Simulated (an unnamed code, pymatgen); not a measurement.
# Powder patterns of RbBiCl₆ with pymatgen

Wanted: positions, intensities and indices of the lines of RbBiCl6. A made-up structure: cell and coordinates come from a r2SCAN relaxation of a made-up starting structure.

Library: pymatgen 2026.9.24; kinematic powder X-ray diffraction, neutral independent atoms without anomalous dispersion, Lorentz-polarisation factor of an unpolarised beam without monochromator. For the neutron runs: kinematic powder neutron diffraction, constant wavelength, bound coherent scattering lengths of natural elements, Lorentz factor 1/(sin² θ cos θ), nuclear scattering alone.

## Run 1: Mo Kα (mean) X-rays, λ = 0.71073 Å

File run.py:

```python
from pymatgen.analysis.diffraction.xrd import XRDCalculator
from pymatgen.core import Lattice, Structure

s = Structure.from_spacegroup(
    "Fm-3m", Lattice.cubic(11.57858),
    ["Bi", "Rb", "Cl"],
    [[0, 0, 0],
     [0.5, 0, 0],
     [0.78489, 0, 0]], tol=1e-3)
print(s.composition.formula, "|", len(s), "sites | density %.3f g/cm^3" % s.density)
calc = XRDCalculator(wavelength="MoKa")
pat = calc.get_pattern(s, two_theta_range=(2, 35))
print("two_theta,d_spacing,intensity,reflections")
for tt, d, i, hkls in zip(pat.x, pat.d_hkls, pat.y, pat.hkls):
    if i < 2:
        continue
    print(f"{tt:.3f},{d:.4f},{i:.2f}," + " ".join("(" + " ".join(map(str, h["hkl"])) + ")x%d" % h["multiplicity"] for h in hkls))
```

```console
$ python run.py
```

```text
Rb4 Bi4 Cl24 | 32 sites | density 2.170 g/cm^3
two_theta,d_spacing,intensity,reflections
6.094,6.6849,35.43,(1 1 1)x8
7.038,5.7893,100.00,(2 0 0)x6
9.960,4.0936,33.57,(2 2 0)x12
11.685,3.4911,9.49,(3 1 1)x24
12.206,3.3424,2.08,(2 2 2)x8
14.104,2.8946,32.71,(4 0 0)x6
15.778,2.5890,49.91,(4 2 0)x24
17.295,2.3635,14.78,(4 2 2)x24
18.353,2.2283,12.80,(5 1 1)x24 (3 3 3)x8
19.996,2.0468,22.42,(4 4 0)x12
20.923,1.9571,9.70,(5 3 1)x48
21.223,1.9298,27.36,(6 0 0)x6 (4 4 2)x24
22.386,1.8307,13.23,(6 2 0)x24
23.493,1.7455,3.69,(6 2 2)x24
24.554,1.6712,7.36,(4 4 4)x8
25.322,1.6213,8.32,(7 1 1)x24 (5 5 1)x24
25.573,1.6057,16.52,(6 4 0)x24
26.556,1.5473,13.84,(6 4 2)x48
27.271,1.5074,3.98,(7 3 1)x48 (5 5 3)x24
28.427,1.4473,3.45,(8 0 0)x6
29.321,1.4041,16.03,(8 2 0)x24 (6 4 4)x24
30.191,1.3645,5.69,(8 2 2)x24 (6 6 0)x12
30.829,1.3370,4.15,(7 5 1)x48 (5 5 5)x8
31.039,1.3282,2.74,(6 6 2)x24
31.866,1.2945,8.70,(8 4 0)x24
32.474,1.2709,3.21,(9 1 1)x24 (7 5 3)x48
32.675,1.2633,7.77,(8 4 2)x48
33.466,1.2343,4.64,(6 6 4)x24
34.049,1.2138,2.45,(9 3 1)x48
```

Run time: 1.5 s on 4 threads of Arm Neoverse V2 (shared host), peak memory 0.16 GiB.

29 lines are printed; the strongest is 200 at 7.04° (d = 5.789 Å).

## Run 2: neutrons of λ = 2.41 Å

File POSCAR:

```
sample
1.0
   11.5785819400     0.0000000000     0.0000000000
    0.0000000000    11.5785819400     0.0000000000
    0.0000000000     0.0000000000    11.5785819400
Bi Rb Cl
4 4 24
Direct
0.00000000 0.00000000 0.00000000
0.00000000 0.50000000 0.50000000
0.50000000 0.00000000 0.50000000
0.50000000 0.50000000 0.00000000
0.50000000 0.00000000 0.00000000
0.50000000 0.50000000 0.50000000
0.00000000 0.00000000 0.50000000
0.00000000 0.50000000 0.00000000
0.78489000 0.00000000 0.00000000
0.50000000 0.28489000 0.00000000
0.50000000 0.00000000 0.71511000
0.21511000 0.00000000 0.00000000
0.50000000 0.71511000 0.00000000
0.00000000 0.00000000 0.78489000
0.78489000 0.50000000 0.50000000
0.50000000 0.78489000 0.50000000
0.50000000 0.50000000 0.21511000
0.21511000 0.50000000 0.50000000
0.50000000 0.21511000 0.50000000
0.00000000 0.50000000 0.28489000
0.28489000 0.00000000 0.50000000
0.00000000 0.28489000 0.50000000
0.00000000 0.00000000 0.21511000
0.71511000 0.00000000 0.50000000
0.00000000 0.71511000 0.50000000
0.50000000 0.00000000 0.28489000
0.28489000 0.50000000 0.00000000
0.00000000 0.78489000 0.00000000
0.00000000 0.50000000 0.71511000
0.71511000 0.50000000 0.00000000
0.00000000 0.21511000 0.00000000
0.50000000 0.50000000 0.78489000
```

Contents of run.py:

```python
from pymatgen.analysis.diffraction.neutron import NDCalculator
from pymatgen.core import Structure

s = Structure.from_file("POSCAR")
print(s.composition.formula, "|", len(s), "sites | density %.3f g/cm^3" % s.density)
calc = NDCalculator(wavelength=2.41, debye_waller_factors={"Bi": 0.32, "Rb": 0.49, "Cl": 0.5})
pat = calc.get_pattern(s, two_theta_range=(5, 120))
print("2theta      d       I   hkl x multiplicity")
for tt, d, i, hkls in zip(pat.x, pat.d_hkls, pat.y, pat.hkls):
    if i >= 0.1:
        print("%7.3f %7.4f %7.2f  " % (tt, d, i) + " ".join("(" + " ".join(map(str, h["hkl"])) + ")x%d" % h["multiplicity"] for h in hkls))
```

```console
$ python run.py
```

```text
Rb4 Bi4 Cl24 | 32 sites | density 2.170 g/cm^3
2theta      d       I   hkl x multiplicity
 20.769  6.6849   25.72  (1 1 1)x8
 24.027  5.7893  100.00  (2 0 0)x6
 40.384  3.4911    0.41  (3 1 1)x24
 42.264  3.3424   45.34  (2 2 2)x8
 49.201  2.8946   86.11  (4 0 0)x6
 53.955  2.6563   21.16  (3 3 1)x24
 55.475  2.5890   56.67  (4 2 0)x24
 61.307  2.3635    2.48  (4 2 2)x24
 65.472  2.2283   54.17  (3 3 3)x8 (5 1 1)x24
 72.132  2.0468   75.56  (4 4 0)x12
 76.005  1.9571    9.73  (5 3 1)x48
 77.281  1.9298   44.19  (6 0 0)x6 (4 4 2)x24
 82.326  1.8307    5.86  (6 2 0)x24
 86.070  1.7657    0.80  (5 3 3)x24
 87.313  1.7455   19.25  (6 2 2)x24
 92.279  1.6712   29.75  (4 4 4)x8
 96.013  1.6213   52.41  (7 1 1)x24 (5 5 1)x24
 97.262  1.6057   55.73  (6 4 0)x24
102.302  1.5473    2.07  (6 4 2)x48
106.143  1.5074   54.51  (7 3 1)x48 (5 5 3)x24
112.728  1.4473   18.89  (8 0 0)x6
116.829  1.4145   49.59  (7 3 3)x24
118.229  1.4041   43.36  (8 2 0)x24 (6 4 4)x24
```

Run time: 1.8 s on 4 threads of Arm Neoverse V2 (shared host), peak memory 0.16 GiB.

23 lines are printed; the strongest is 200 at 24.03° (d = 5.789 Å).

**Reading.** The cell of run 1 is cubic, Fm-3m. All indices obey h, k, l all odd or all even, so the lattice is face-centred (F). The space group sets no further condition on zones or rows. Absences alone leave F23, Fm-3, F432, F-43m and Fm-3m; intensities must choose among them.

[Logs are printed without paths, hosts, clocks, repeated set-up lines and the standing remarks that a program may print on its own settings, such as how far it seeks lower states.]

[A formula made up here can match a known compound.]
